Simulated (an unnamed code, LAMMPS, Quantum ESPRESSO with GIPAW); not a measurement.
# What 29Si NMR sees in a model silicate glass

The model is a silicate glass of 32 atoms, Si8Ca4O20, relaxed by DFT.

```xyz
32
Lattice="7.9171 0.1076 0.0335 0.1076 7.5647 -0.0446 0.0335 -0.0446 7.5484" Properties=species:S:1:pos:R:3 pbc="T T T"
Si    4.2071    5.6590    0.3313
Si    4.1137    6.1894    3.5287
Si    2.3043    2.1955    2.4872
Si    7.2595    6.1055    7.5114
Si    6.3695    4.0231    3.7990
Si    3.4149    2.5793    7.1922
Si    4.5054    1.6556    4.5213
Si    7.8457    3.4684    1.2215
Ca    1.3560    0.2543    0.5308
Ca    1.7664    4.9630    5.8653
Ca   -0.1618    2.2791    5.9009
Ca    0.4942    6.5876    3.4901
O     4.1280    4.0255    0.0084
O     3.3914    2.5341    3.6813
O     5.9537    2.4646    4.3186
O     4.3538    1.6911    6.1580
O     2.6159    5.9642    4.0532
O     5.1813    5.0824    4.1488
O     7.7397    4.3652    4.5765
O     5.6590    6.1191    7.2453
O     6.5998    3.9190    2.1888
O     1.3631    3.4949    2.0452
O     2.9606    6.2878    7.2012
O     1.3992    0.9303    2.8675
O     2.0021    2.7406    6.4315
O     7.8170    4.4908    7.4708
O     7.6575    2.0369    0.5356
O     7.7384    6.6455    1.4178
O     3.1527    1.8020    1.0774
O     8.0797    6.8933    6.3114
O     4.2178    6.0187    1.9182
O     4.6298    0.1274    3.9823
```

Atoms are numbered through the whole cell, in this order.

```
atom  surroundings    further  mean bond (Å)  bridge angle (°)
 Si1            Q3  next 3 Si          1.631               157
 Si2            Q3  next 3 Si          1.640               157
 Si3            Q3  next 3 Si          1.652               130
 Si4            Q2  next 2 Si          1.651               134
 Si5            Q3  next 3 Si          1.642               138
 Si6            Q3  next 3 Si          1.641               140
 Si7            Q4  next 4 Si          1.647               139
 Si8            Q3  next 3 Si          1.649               128
```

Estimate the calculated NMR parameters of the sites listed (PBE; shieldings by GIPAW, field gradients by a separate PAW run).

Shifts follow from reference lines fitted to measured solids with this functional and these files. 29Si: δ = (307.6 − σ) / 1.246, zero at TMS, fitted to 11 measured sites in Al2Si2O5(OH)4, Al2SiO5, BaSiO3, Li2Si2O5, LiAlSi2O6, Mg3Si4O10(OH)2, Na2Si2O5, SiO2 and SrLi2SiO4 and others, with a scatter of 1.4 ppm (standard error over the points kept). Those crystals were relaxed in atoms and cell by the unnamed code on the PAW set used for this model (soft_1). The σ that goes into the line is σ_iso plus the shape term of a spherical sample, 7.5 ppm here. No line is used for 43Ca: fewer than four measured compounds were at hand. The silicon line rests on four-coordinate oxides alone.

σ_iso holds no macroscopic shape term. These nuclei have spin ½ and no quadrupolar coupling.

```
atom  σ_iso (ppm)  span (ppm)  δ_iso (ppm)
 Si1        432.3        84.1       -106.1
 Si2        435.2        80.1       -108.4
 Si3        413.7        83.0        -91.2
 Si4        410.6        75.6        -88.7
 Si5        418.8        78.1        -95.3
 Si6        422.0        39.0        -97.8
 Si7        425.2        36.8       -100.4
 Si8        410.0        75.5        -88.2
```

The mean 29Si shift doesn't fall clearly at every step from Q2 to Q4 here (-9.2 and -2.6 ppm per bridge), as the usual order would have it; the classes hold few atoms. Over the 6 sites of class Q3, δ_iso falls with the mean bridging angle, by 0.64 ppm for each degree (correlation -0.99; few points, so a rough guide). A cell this small, quenched at 10 K/ps, samples local units but gives no reliable shares of them. The k mesh (2×2×2, shifted) is coarse and was not converged for this cell. The reference line of 29Si has a scatter of 1.4 ppm.

Measured cost of this study's runs, whether or not they are used above (PBE, CaSi2O5, 32 atoms, k-mesh 2×2×2), on shared hosts:

| program | run | cutoff | hardware | wall time |
| --- | --- | --- | --- | --- |
| unnamed code | SCF and fields at the nuclei | 420 eV | 4 threads of Arm Neoverse V1 | 17 s |

Each time is that of one step. Some steps read the files of earlier runs, which need not all be listed here.

[Logs are printed without paths, hosts, clocks, repeated set-up lines and the standing remarks that a program may print on its own settings, such as how far it seeks lower states.]

[Hosts, paths, dates, database ids (printed as entryN), source tags and the programs' standing remarks are cut or masked in the printed files.]

[Where a shifted k mesh is named, it is that of the shielding runs; field gradients and relaxations by the unnamed code can have run on the unshifted mesh.]

[This study's Quantum ESPRESSO runs used a patched development version (8.0dev).]
